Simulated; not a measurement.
# The potential step between two gates: honeycomb BP bilayer, AB

Two oppositely charged gates put a neutral stack in a displacement field D. The voltage between them is D/ε₀ times an electrical distance, shorter than the real one because the stack screens.

Set-up. Plane waves with PAW datasets (the program's set soft_2), PBE-D3(BJ); isolated slab, charged sheets 5 Å from the outer atoms behind model barriers, atoms held. Voltages count from the uncharged case.

| run | D/ε₀ (V/nm) | step in an electron's potential, upper less lower gate (eV) |
| --- | --- | --- |
| run 1 | −1.810 | −1.436 |
| run 2 | 0.000 | 0.000 |
| run 3 | 0.905 | 0.719 |
| run 4 | 1.810 | 1.437 |
| run 5 | 2.714 | 2.156 |
| run 6 | 3.619 | ? |

Q: Estimate the withheld value from the rows shown.

A least-squares line through the 5 rows shown has slope 0.7939 and intercept 0.0006; no row lies more than 0.001 eV off it. The size of the slope, 0.794 nm, is the electrical distance; the sheets are 1.356 nm apart, and screening reaches beyond the outer atoms. At 3.619 it gives 0.7939 × 3.619 + 0.0006 = 2.874 eV, beyond the rows fitted. Rounding and scatter of the rows alone allow about ±0.001 eV there.

The run itself gives 2.874 eV: a miss of 0.000 eV, or 0.0 % of the value. Screening stays linear to within 1 % over this range.

Caveats: The gates are model sheets, not atoms.

Wall times in the study that this comes from, which may hold more runs than are used here (PBE-D3(BJ), BP, 4 atoms, cutoff 420 eV), all on 4 threads of Arm Neoverse V2, shared host:

| run | k-mesh | runs | wall time |
| --- | --- | --- | --- |
| cell relaxation | 12×12×1 | 1 | 11 s |
| SCF, bands and DOS | 54×54×1 | 3 | 36 to 44 s each |
| SCF and bands | 54×54×1 | 3 | 43 s each |
